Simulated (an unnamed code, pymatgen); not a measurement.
## Diffraction from Ti2GaSe4 with Ga on site 3 exchanged with Ti on site 4

Space group C2/m (no. 12), a = 16.0873 Å, b = 3.5883 Å, c = 6.2147 Å, β = 112.52°.

| site | atom | x | y | z |
| --- | --- | --- | --- | --- |
| 4i | Se | 0.8513 | 1/2 | 0.6849 |
| 4i | Se | 0.6454 | 1/2 | 0.8142 |
| 2a | Ga | 0 | 0 | 0 |
| 4i | Ti | 0.7529 | 1/2 | 0.2470 |

A made-up structure: cell and coordinates come from a r2SCAN relaxation of a made-up starting structure.

Simulated with pymatgen: kinematic powder X-ray diffraction, neutral independent atoms without anomalous dispersion, Lorentz-polarisation factor of an unpolarised beam without monochromator; no thermal factor.

Radiation: Mo Kα (mean) X-rays, λ = 0.71073 Å; lines of intensity 0.1 or more. Sites are counted in the order of the table. The series: Ga on site 3 exchanged with Ti on site 4. At x = 0.2 the mixed sites hold 0.8 Ga, 0.2 Ti (multiplicity 2); 0.9 Ti, 0.1 Ga (multiplicity 4), and the other members scale with x.

Line positions don't change along the series; relative intensities do. The table stops at 22.8°.

```
2θ (°)     hkl  x = 0   0.02   0.08    0.2
  5.48     200   50.2   51.0   53.4   58.4
  7.10     001   11.7   11.6   11.2   10.3
  7.12  2 0 -1    9.9    9.8    9.4    8.6
 10.51     201    5.5    5.4    5.2    4.8
 10.55  4 0 -1    4.2    4.2    4.0    3.7
 10.98     400    8.0    8.0    8.0    8.0
 11.70     110    7.4    7.3    7.0    6.4
 13.13  1 1 -1    0.1    0.1    0.1    0.1
 14.05     310    5.7    5.7    5.5    5.1
 14.22     002   23.9   24.1   24.7   26.0
 14.23     111   67.6   67.2   65.7   62.9
 14.25  3 1 -1   49.1   49.5   50.7   53.3
 14.26  4 0 -2   33.4   33.2   32.5   31.1
 15.21     401    2.0    2.0    1.9    1.7
 15.25  6 0 -1    1.6    1.6    1.5    1.4
 16.50     600   12.8   12.7   12.3   11.6
 17.12     202   51.1   51.1   51.1   51.1
 17.13     311   12.3   12.3   12.3   12.3
 17.16  5 1 -1  100.0  100.0  100.0  100.0
 17.18  6 0 -2    6.5    6.5    6.5    6.5
 17.61  1 1 -2    2.9    2.9    2.8    2.5
 17.63  3 1 -2    1.6    1.5    1.4    1.3
 17.86     510    1.1    1.1    1.0    0.8
 19.26     112    1.6    1.6    1.5    1.4
 19.30  5 1 -2    3.2    3.2    3.1    2.9
 19.94  2 0 -3    1.0    1.0    1.0    0.9
 19.96  4 0 -3    0.8    0.8    0.8    0.7
 20.36     601    0.6    0.6    0.6    0.5
 20.40  8 0 -1    1.8    1.8    1.8    1.7
 21.11     402    0.3    0.3    0.2    0.2
 21.13     511   29.1   29.3   29.9   31.1
 21.16  7 1 -1    0.8    0.7    0.7    0.5
 21.18  8 0 -2   14.4   14.5   14.8   15.4
 21.41     003    0.7    0.7    0.6    0.6
 21.46  6 0 -3    1.2    1.2    1.2    1.1
 22.06     800   11.7   11.7   11.7   11.7
 22.21     312    1.5    1.4    1.4    1.2
 22.27  7 1 -2    1.2    1.2    1.1    1.0
 22.43     710    1.9    1.9    1.8    1.7
 22.85     020   26.4   26.4   26.4   26.4
```

Among lines that reach an intensity of 2 and stay in both lists, at x = 0.2 200 rises most in proportion (50.2 to 58.4) and 2 0 -1 falls most (9.9 to 8.6). Each list is scaled to its own strongest line, so a change of that line moves all others; ratios of lines are what counts.

The contrast between Ga and Ti is 9 electrons for X-rays and 10.73 fm for neutrons (7.288 and -3.438 fm).

The same ends with neutrons of λ = 2.52 Å (no thermal factor), 2θ from 5° to 70°, the lines of either list (24 at most); a dash means under 0.1:

```csv
2θ (°),hkl,x = 0,0.2
19.53,200,4.4,0.2
25.36,001,4.5,2.7
25.42,2 0 -1,5.4,3.3
37.90,201,2.5,1.6
38.03,4 0 -1,1.3,0.6
39.65,400,27.9,34.1
42.35,110,4.1,2.6
47.84,1 1 -1,13.4,16.3
47.84,2 0 -2,7.1,8.7
51.39,310,2.7,1.7
52.08,002,1.5,4.4
52.11,111,100.0,100.0
52.18,3 1 -1,3.3,9.3
52.22,4 0 -2,49.4,49.4
55.98,401,1.6,1.0
56.14,6 0 -1,1.7,1.1
61.16,600,27.1,25.9
63.70,202,14.8,18.1
63.89,5 1 -1,28.9,35.3
65.75,1 1 -2,1.6,1.0
65.81,3 1 -2,1.8,1.0
66.80,510,1.3,0.6
```

Measured cost of this study's runs, whether or not they are used above (Ti2GaSe4), all on 4 threads of Arm Neoverse V2, shared host:

| program | run | level | atoms | k-mesh | cutoff | runs | wall time |
| --- | --- | --- | --- | --- | --- | --- | --- |
| pymatgen | X-ray powder pattern | – | – | – | – | 5 | 1.1 to 1.2 s each |
| pymatgen | neutron powder pattern | – | – | – | – | 2 | 1.2 s each |
| unnamed code | cell relaxation | r2SCAN | 7 | 8×8×5 | 500 eV | 1 | 7.3 min |

[Logs are printed without paths, hosts, clocks, repeated set-up lines and the standing remarks that a program may print on its own settings, such as how far it seeks lower states.]

[A formula made up here can match a known compound.]
